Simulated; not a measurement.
# Σ13 (111) twist boundary in Si (156 atoms): a short ab initio trajectory, part 2 of 2

How do the atoms of Σ13 (111) twist boundary in Si (156 atoms) move, and what local order do they keep?

Kohn-Sham DFT, PBE, PAW (set soft_2), plane waves.

The cell: 156 Si. The host structure and its lattice constant were typed by rule, without a check against the phase diagram. Only the Γ point is sampled, in a cell whose shortest periodic width is 12 Å.

So far. Step 3 (Dynamics started at 900 K): Over the second half of 188 fs the temperature averages 653 K with swings of 51 K r.m.s. The conserved energy stays within 0.40 meV/atom, peak to peak. The atoms reach a mean square displacement of 0.19 Å² at the end; the farthest move is 0.79 Å. The mean temperature of 653 K lies well off the 900 K of the input, so the thermostat hasn't yet brought the run to equilibrium.

**4. Structure statistics late in the run**

The g(r) is a mean over the second half; what follows it is taken at the last frame.

Bonds before and after, by the cutoffs listed below:

```
 pair  bonds before  bonds after  mean before (Å)  mean after (Å)  spread before (Å)  spread after (Å)
Si-Si           318          314            2.379           2.386              0.087             0.096
```

Density 2.36 g/cm³, 19.76 Å³ an atom.

Mean of 13 frames. Pair distribution function in bins of 0.2 Å:

```
r (Å)  total
 2.10   0.05
 2.30   3.74
 2.50   1.67
 2.70   0.12
 2.90   0.06
 3.10   0.11
 3.30   0.23
 3.50   0.72
 3.70   1.91
 3.90   2.55
 4.10   1.43
 4.30   1.21
 4.50   1.39
 4.70   1.03
 4.90   0.49
 5.10   0.40
 5.30   0.51
 5.50   0.64
 5.70   0.91
 5.90   1.23
 6.10   0.95
 6.30   0.85
 6.50   1.23
 6.70   1.49
 6.90   1.27
 7.10   1.03
 7.30   0.81
 7.50   0.90
```

Bonds by pair of elements; cutoffs follow the first minimum of g(r), held within bounds set by covalent radii, and pairs that aren't listed don't count as bonded:

```
pair A-B  cutoff (Å)  bonds  mean length (Å)  spread (Å)  shortest (Å)  B about A  A about B
   Si-Si        2.88    314             2.39       0.096          2.17       4.03       4.03
```

How many atoms have how many bonded neighbours:

```
element  mean  3    4  5
     Si  4.03  2  148  6
```

Bond angles (no mean is given where the spread exceeds 20°):

```
   angle  count  mean (°)  spread (°)
Si-Si-Si    954       109        11.4
```

Bond length by coordination (bonds to H left out):

```
element  coordination  atoms  mean bond length (Å)
     Si             3      2                  2.38
     Si             4    148                  2.38
     Si             5      6                  2.52
```

Rings of the network by King's shortest-path rule, up to 12 atoms, one path for each pair of neighbours; H, halogens, alkali and alkaline-earth atoms are left out, and the last column divides by all other atoms, bonded or not:

```
ring size (atoms)  rings  per network atom
                3      2             0.013
                4      2             0.013
                5      9             0.058
                6    280              1.79
                7      5             0.032
                9      1             0.006
```

With the cutoffs above, 95 % of Si atoms have 4 bonded neighbours. The Si-Si-Si angle averages 109° with a spread of 11°. Bonds at Si atoms with 4 neighbours average 2.38 Å, against 2.52 Å at those with 5. Rings of 6 atoms are the most common (94 % of those counted); sizes run from 3 to 9.

**5. Single point at the last frame**

The last frame is solved once more, with the analyses that the dynamics left out.

The input, input.yaml:

```yaml
crystal:
  lattice:
    - [13.84639, 0.0, 0.0]
    - [-6.92319, 11.99132, 0.0]
    - [0.0, 0.0, 18.56474]
  atoms:
    - { symbol: Si, position: [0.93412, 0.67445, 0.45778] }
    - { symbol: Si, position: [0.91556, 0.6517, 0.07322] }
    - { symbol: Si, position: [0.8188, 0.36059, 0.4186] }
    - { symbol: Si, position: [0.80783, 0.3393, 0.0552] }
    - { symbol: Si, position: [0.93419, 0.49872, 0.11216] }
    - { symbol: Si, position: [0.95931, 0.52682, 0.2342] }
    - { symbol: Si, position: [0.76061, 0.05625, 0.44972] }
    - { symbol: Si, position: [0.73675, 0.04811, 0.05242] }
    - { symbol: Si, position: [0.88541, 0.21469, 0.09583] }
    - { symbol: Si, position: [0.88904, 0.22187, 0.21577] }
    - { symbol: Si, position: [0.94688, 0.10544, 0.26192] }
    - { symbol: Si, position: [0.93451, 0.09755, 0.39094] }
    - { symbol: Si, position: [0.67474, 0.74333, 0.45815] }
    - { symbol: Si, position: [0.6801, 0.76879, 0.06118] }
    - { symbol: Si, position: [0.79487, 0.93476, 0.12359] }
    - { symbol: Si, position: [0.7867, 0.92616, 0.25276] }
    - { symbol: Si, position: [0.62855, 0.46592, 0.43187] }
    - { symbol: Si, position: [0.56992, 0.40702, 0.05958] }
    - { symbol: Si, position: [0.72812, 0.61739, 0.05757] }
    - { symbol: Si, position: [0.72583, 0.631, 0.20789] }
    - { symbol: Si, position: [0.85408, 0.80427, 0.2765] }
    - { symbol: Si, position: [0.85906, 0.77703, 0.40464] }
    - { symbol: Si, position: [0.52001, 0.11501, 0.43107] }
    - { symbol: Si, position: [0.49907, 0.10806, 0.06349] }
    - { symbol: Si, position: [0.62505, 0.28773, 0.10423] }
    - { symbol: Si, position: [0.66413, 0.30811, 0.22407] }
    - { symbol: Si, position: [0.78166, 0.50554, 0.25366] }
    - { symbol: Si, position: [0.80668, 0.51291, 0.37994] }
    - { symbol: Si, position: [0.55126, 0.97496, 0.10166] }
    - { symbol: Si, position: [0.56738, 0.97502, 0.22717] }
    - { symbol: Si, position: [0.71428, 0.16712, 0.25671] }
    - { symbol: Si, position: [0.7064, 0.17464, 0.38935] }
    [... 118 atom lines left out ...]
    - { symbol: Si, position: [0.73386, 0.78842, 0.60746] }
    - { symbol: Si, position: [0.73576, 0.79117, 0.73551] }
    - { symbol: Si, position: [0.78701, 0.97584, 0.7624] }
    - { symbol: Si, position: [0.7988, 0.96394, 0.89029] }
    - { symbol: Si, position: [0.86677, 0.74036, 0.77783] }
    - { symbol: Si, position: [0.85762, 0.72956, 0.90528] }
kpoints:
  mp_grid: { grid: [1, 1, 1] }
hamiltonian:
  xc: pbe
scf:
  occupations: { method: gaussian, width: 0.025 }
output:
  forces: true
  stress: true
  populations: true
  dos:
    method: { smearing: { sigma: 0.1 } }
    de: 0.1
    projected:
      site_lists:
        Si: [Si]
        lower_grain: [0, 1, 2, 3, 4, 5, 6, 7, 8, 9, 10, 11, 12, 13, 14, 15, 16, 17, 18, 19, 20, 21, 22, 23, 24, 25, 26, 27, 28, 29, 30, 31, 32, 33, 34, 35, 36, 37, 38, 39, 40, 41, 42, 43, 44, 45, 46, 47, 48, 49, 50, 51, 52, 53, 54, 55, 56, 57, 58, 59, 60, 61, 62, 63, 64, 65, 66, 67, 68, 69, 70, 71, 72, 73, 74, 75, 76, 77]
        upper_grain: [78, 79, 80, 81, 82, 83, 84, 85, 86, 87, 88, 89, 90, 91, 92, 93, 94, 95, 96, 97, 98, 99, 100, 101, 102, 103, 104, 105, 106, 107, 108, 109, 110, 111, 112, 113, 114, 115, 116, 117, 118, 119, 120, 121, 122, 123, 124, 125, 126, 127, 128, 129, 130, 131, 132, 133, 134, 135, 136, 137, 138, 139, 140, 141, 142, 143, 144, 145, 146, 147, 148, 149, 150, 151, 152, 153, 154, 155]
  eigenvalues: true
  write_density: true
  write_potential: true
  volumetric_format: npy
```

Started as:

```sh
dft run input.yaml --threads 4 --pin off --max-ram 8192MiB --backend cpu --events-out ev --progress --plain --runs-dir out
```

Numbers of over 12 decimals in the logs are rounded to 6 here.

What it wrote:

```text
[...]
Crystal: 156 atoms, lattice volume = 3082.424 Å³
Basis set: ecut = 420 eV, 60225 PW (Γ), exchange–correlation on 192×192×250 points (8 copies of the dense FFT grid, shifted against one another)
Bands: 468, of which v1, the nominal top of the filled ones, is band 312 counted from 1 (311 counted from 0)
Symmetry: 1 space group operations
[...]
k-points: 1
[...]
SCF iter   1: F=—  HF=-99154.084600 eV  |F-HF|=—  |Δ(HF+E_count)|=         —  Δρ=2.64e-3  dr2=6.06e-1  ethr=1.77e-3  ⟨swp⟩=6.0  Hψ=2171  notcnv=0  defer=82
[...]
SCF iter   9: F=-99154.013616 eV  HF=-99154.013616 eV  |F-HF|=4.51e-9  |Δ(HF+E_count)|=   5.64e-8  Δρ=3.62e-7  dr2=1.18e-8  ethr=1.60e-11  ⟨swp⟩=17.0  Hψ=3917  notcnv=0
SCF 1 converged in 9 iterations: F = -99154.013616 eV  dr2 = 1.18e-8
[...]
SCF converged after 9 iterations
Free energy (F): -99154.013616 eV
[...]
Internal energy: -99154.004062 eV  (E = F + TS)
E sigma→0 (E₀):  -99154.008839 eV
Entropy (-TS):   -0.009554 eV (-0.061 meV/atom)
Fermi energy:    6.536871 eV
[...]
--- Forces (eV/Å), atoms counted from 1 ---
  atom   1  Si    -0.63096304    -0.27335500    -0.76204856
  atom   2  Si    -0.18935112    -0.24435643     0.36831074
  atom   3  Si    -0.17421636    -0.27884727     0.42086879
  atom   4  Si     0.33803488    -0.99343524     2.09465588
  atom   5  Si     0.25505289     1.36400148    -0.33288148
  atom   6  Si    -0.44708421     0.89815472     0.83885045
  atom   7  Si     0.57636971     1.11946511    -0.70529944
  atom   8  Si     0.68970846    -0.53168275     0.87667656
  atom   9  Si    -1.56574815     0.53923109    -1.27635510
  atom  10  Si    -0.05901863     0.31304910     1.02638948
  atom  11  Si     0.63408963    -0.61097024     1.07481829
  atom  12  Si     0.11533214    -0.57386050     0.65713794
  atom  13  Si     1.26781018    -0.88820583    -0.68140729
  atom  14  Si    -0.31393067    -0.33885465     0.24840514
[...]
atom 155  Si    -0.15447430     0.27117814     0.16702158
  atom 156  Si     0.28828969    -0.84820450    -0.51469362
  max |Σ_I F_I| component: 1.03e-5 eV/Å
--- Stress (GPa, compression-positive) ---
       -0.571136       0.155142      -1.090737
        0.155142      -0.334221       0.095951
       -1.090737       0.095951       2.599388
  P = ⅓ Tr σ = 0.5647 GPa (5.647 kbar)
--- Band table (eV) ---
[...]
--- Löwdin populations: 156 sites ---
  site symbol       q [e]
     0     Si      3.9532
     1     Si      3.9503
     2     Si      3.9530
[...]
155     Si      3.9463
  spilling = 0.010646 (of n_electrons = 624.000000)
```

It took 28 s on 4 threads of Intel Xeon 6975P-C (Granite Rapids), shared host; peak memory 4 GiB.

Read from the output:

```yaml
free_energy: -99154.0136 eV
free_energy_per_atom: -635.6027 eV/atom
scf_cycles: 9
pressure: 0.5647 GPa
r_m_s_force_component: 0.7234 eV/Å
longest_force: 2.557 eV/Å
fermi_energy: 6.537 eV
levels_partly_filled_by_over_2_per_cent: 2
spilling_of_the_projection: 0.01065
```

Neighbours are counted within 2.88 Å (Si-Si), the cutoffs taken from the dynamics.

Length of the force by element and coordination:

```
element  coordination  atoms  mean length of the force (eV/Å)  spread  least   most
     Si           all    156                             1.15   0.502  0.178   2.56
     Si             3      2                            0.657   0.197  0.460  0.854
     Si             4    148                             1.15   0.505  0.178   2.56
     Si             5      6                             1.37   0.364  0.778   1.69
```

The mean of these charges, 0.043 e, is only the charge that the projection spills.

Löwdin charges by element and coordination (they lack the spilled electrons, 0.043 e an atom on average):

```
element  coordination  atoms  mean charge (e)  spread    least     most
     Si           all    156           0.0426  0.0212   -0.085   0.0954
     Si             3      2          -0.0256  0.0091  -0.0348  -0.0165
     Si             4    148           0.0438  0.0196   -0.085   0.0954
     Si             5      6           0.0344  0.0223  -0.0086   0.0588
```

By region:

```
     region  atoms  mean length of the force (eV/Å)
lower grain     78                             1.08
upper grain     78                             1.21
```

Density of states as counts of states in windows of 1 eV (from the Fermi level), total and the larger projections:

```
from (eV)  to (eV)  total  Si p  lower grain  upper grain  Si s
      -13      -12    2.3   0.1          0.9          1.4   2.2
      -12      -11   26.1   6.5         12.0         13.9  19.4
      -11      -10   28.5   8.7         14.6         13.8  19.7
      -10       -9   55.1  17.5         26.7         28.1  37.3
       -9       -8   41.8  15.0         21.5         20.1  26.6
       -8       -7   39.9  20.1         19.5         20.1  19.5
       -7       -6   48.0  26.0         24.2         23.4  21.6
       -6       -5   31.9  18.0         15.8         15.8  13.5
       -5       -4   58.3  46.5         27.7         30.1  11.2
       -4       -3   89.5  80.9         44.6         44.1   7.7
       -3       -2   87.0  80.1         42.4         43.5   5.8
       -2       -1   76.6  71.5         38.4         36.8   3.8
       -1        0   38.7  35.3         20.1         17.5   2.2
        0        1   25.9  17.1         12.5         11.1   6.6
        1        2   73.4  45.2         31.8         32.3  19.0
        2        3  112.9  70.3         45.1         46.1  21.0
```

The levels nearest the highest filled one (over half full), pooled over k-points and spins:

```
level less the highest filled one (eV)  occupation
                                -0.325           2
                                -0.240           2
                                -0.225           2
                                -0.206           2
                               -0.0828           2
                                     0        1.86
                                 0.052       0.141
                                 0.237           0
                                 0.470           0
                                 0.552           0
                                 0.606           0
                                 0.625           0
```

Planar average of the electrostatic potential energy along the normal, with the Fermi level as zero, after a running mean with a triangular window 4 Å wide at its base:

```
height (Å)  potential energy (eV)
       0.0                  -4.79
       0.6                  -5.10
       1.0                  -5.74
       1.6                  -6.07
       2.1                  -5.57
       2.7                  -4.39
       3.1                  -3.94
       3.7                  -4.58
       4.2                  -5.52
       4.8                  -6.13
       5.2                  -5.68
       5.8                  -4.39
       6.4                  -3.75
       6.8                  -4.22
       7.4                  -5.43
       7.9                  -5.96
       8.5                  -5.66
       8.9                  -4.99
       9.5                  -4.63
      10.0                  -5.11
      10.5                  -6.00
      11.0                  -6.13
      11.6                  -5.24
      12.0                  -4.30
      12.6                  -3.94
      13.2                  -4.94
      13.7                  -5.90
      14.3                  -6.20
      14.7                  -5.50
      15.3                  -4.29
      15.7                  -4.04
      16.3                  -4.92
      16.8                  -5.82
      17.4                  -6.23
      17.8                  -5.78
      18.4                  -4.90
```

Valence density in the ca plane at fractional y = 0.062, with atoms of Si within 0.2 Å of it. It is the smooth field of the valence electrons, not physical close to the nuclei.

Values in e/Å³, 13 rows by 16 columns, each cell a mean:
```
0.05 0.09 0.06 0.21 0.31 0.29 0.36 0.18 0.09 0.36 0.35 0.36 0.32 0.07 0.07 0.05
0.06 0.09 0.07 0.21 0.34 0.27 0.37 0.19 0.10 0.21 0.14 0.25 0.31 0.12 0.23 0.14
0.29 0.27 0.08 0.07 0.08 0.07 0.32 0.32 0.28 0.22 0.08 0.17 0.23 0.12 0.39 0.36
0.30 0.27 0.07 0.09 0.09 0.06 0.26 0.27 0.21 0.36 0.29 0.31 0.28 0.06 0.13 0.20
0.16 0.25 0.12 0.30 0.25 0.08 0.15 0.11 0.11 0.30 0.37 0.32 0.26 0.07 0.10 0.09
0.18 0.34 0.15 0.19 0.14 0.06 0.17 0.16 0.24 0.37 0.13 0.09 0.10 0.07 0.27 0.27
0.33 0.38 0.10 0.07 0.06 0.09 0.41 0.36 0.33 0.29 0.09 0.04 0.07 0.07 0.31 0.30
0.21 0.41 0.18 0.25 0.18 0.08 0.24 0.16 0.16 0.25 0.11 0.17 0.32 0.18 0.32 0.16
0.15 0.28 0.44 0.30 0.27 0.05 0.06 0.05 0.06 0.13 0.08 0.17 0.32 0.21 0.37 0.24
0.20 0.27 0.22 0.30 0.43 0.21 0.22 0.16 0.15 0.41 0.14 0.10 0.11 0.07 0.26 0.36
0.12 0.13 0.08 0.20 0.40 0.40 0.29 0.22 0.11 0.30 0.12 0.13 0.26 0.19 0.27 0.38
0.12 0.32 0.22 0.25 0.31 0.12 0.22 0.16 0.04 0.06 0.04 0.11 0.27 0.41 0.35 0.27
0.12 0.32 0.15 0.17 0.18 0.07 0.18 0.16 0.08 0.21 0.19 0.23 0.41 0.23 0.24 0.21
```
Columns run along c (18.6 Å), rows up along a (13.8 Å). Atoms in or near the plane, at fractional coordinates: Si at (0.45, 0.76), Si at (0.05, 0.74), Si at (0.10, 0.33), Si at (0.23, 0.35), Si at (0.56, 0.51), Si at (0.61, 0.67), Si at (0.74, 0.68), Si at (0.80, 0.11), Si at (0.92, 0.09).

Electrostatic potential energy in the ca plane at fractional y = 0.062, with atoms of Si within 0.2 Å of it. With pseudopotentials it is smooth inside the atoms' cores, unlike the true potential.

Ten even steps from '0' (-43 eV) to '9' (10 eV), each cell a mean:
```
99999999997668987678999998414785126999999999
99999999984127872037999998646886447999999999
99999999987458974248999999989999889999999999
99999999999899998888899999999999888999988889
87678999999999999963268888999999988999987678
71016999999999999830038988899999889999998788
72016999999999999862268997547885237999999999
97678999999999999998899984002771004899999999
99999999988899999999999996114885237999999999
99988899988899999999999998778999889999987789
99888999999999999988899745899999999999961038
97557999999999999854687200489999999999961027
86226899999999999854788401699999999999987679
98668999988999999988899878899999999999988999
99987789732589999999999999999999877898756899
99830158500279999999999999999999877898756899
99720058732589999999999999999999988999988888
89975689988777899888999988889999999999997536
89999999998512787214899988889999999999998546
99999999998523786002799999999999998779998888
99987899998878998657999999999999972016864479
99975689987899999999999999999999961006720038
99987789998899999999999999999999986568851158
99999999999999999999999999767998668999988899
```
Columns run along c (18.6 Å; values clipped at the 3rd and 97th percentile), rows up along a (13.8 Å). Atoms in or near the plane, at fractional coordinates: Si at (0.45, 0.76), Si at (0.05, 0.74), Si at (0.10, 0.33), Si at (0.23, 0.35), Si at (0.56, 0.51), Si at (0.61, 0.67), Si at (0.74, 0.68), Si at (0.80, 0.11), Si at (0.92, 0.09).

Löwdin charges run from -0.09 to +0.10 e, about a mean that is the spilled charge alone. Within 0.4 eV of the Fermi level the largest share is Si p (90 % of the projected weight).

The surroundings of Si88, which bears the longest force, nearest first, numbered as they follow in the input and with coordinates relative to it.

```
 atom      x      y      z  distance (Å)  bonds  Löwdin charge (e)     Fx     Fy  Fz (eV/Å)
 Si88   0.00   0.00   0.00          0.00      4               0.06   0.25  -2.51      -0.41
 Si89  -0.42   1.91   0.94          2.17      4               0.05   0.92   1.14       1.62
 Si87   0.11  -0.16  -2.33          2.34      4               0.06  -0.49   0.26      -1.28
Si147   2.12  -0.59   0.87          2.37      4               0.05   0.22   1.07       0.08
Si113  -1.64  -1.65   0.78          2.46      4               0.05   0.89  -0.12       0.43
 Si84  -2.47   2.52   0.37          3.55      4               0.05  -1.54  -0.03      -0.71
Si124   1.07   3.41   0.06          3.58      4               0.04   0.93   0.67      -0.89
 Si90  -0.07   1.78   3.30          3.75      4               0.01  -0.24  -1.45      -0.64
```

The column of bonds counts only the pairs Si-Si within 2.88 Å; other neighbours, such as metal atoms beside each other in a compound, aren't counted, and periodic images can show an atom twice.

**6. Results**

```yaml
mean_temperature_second_half: 652.8 K
temperature_swing_second_half: 50.57 K
slope_of_the_conserved_energy_against_time_by_least_squares: 0.387 meV/atom/ps
free_energy_per_atom: -635.6027 eV/atom
density: 2.36 g/cm³
pressure: 0.5647 GPa
r_m_s_force_component: 0.7234 eV/Å
wall_time_of_the_3_dft_runs: 17 min
```

Over the second half of 188 fs the temperature averages 653 K with swings of 51 K r.m.s. The conserved energy stays within 0.40 meV/atom, peak to peak. The mean temperature of 653 K lies well off the 900 K of the input, so the thermostat hasn't yet brought the run to equilibrium. The count of bonds goes from 318 in the first frame to 314 in the last, by one set of cutoffs: 11 pairs passed out of them and 7 came within. The run spans 0.19 ps, too short for its means to be equilibrium values. With the cutoffs above, 95 % of Si atoms have 4 bonded neighbours. Counting bands leaves a spacing of only 0.052 eV (at Γ alone), which the smearing bridges: 2 levels are partly filled by over 2 %, so a gap, if any, is small at this level.

Caveats: The stress is far from hydrostatic: its diagonal is -0.6, -0.3, 2.6 GPa, compression counted positive. The pressure of a single frame lacks the kinetic term, about 0.46 GPa here.

[Logs are printed without paths, hosts, clocks, repeated set-up lines and the standing remarks that a program may print on its own settings, such as how far it seeks lower states.]

[Hosts, paths, dates, database ids (printed as entryN), source tags and the programs' standing remarks are cut or masked in the printed files.]
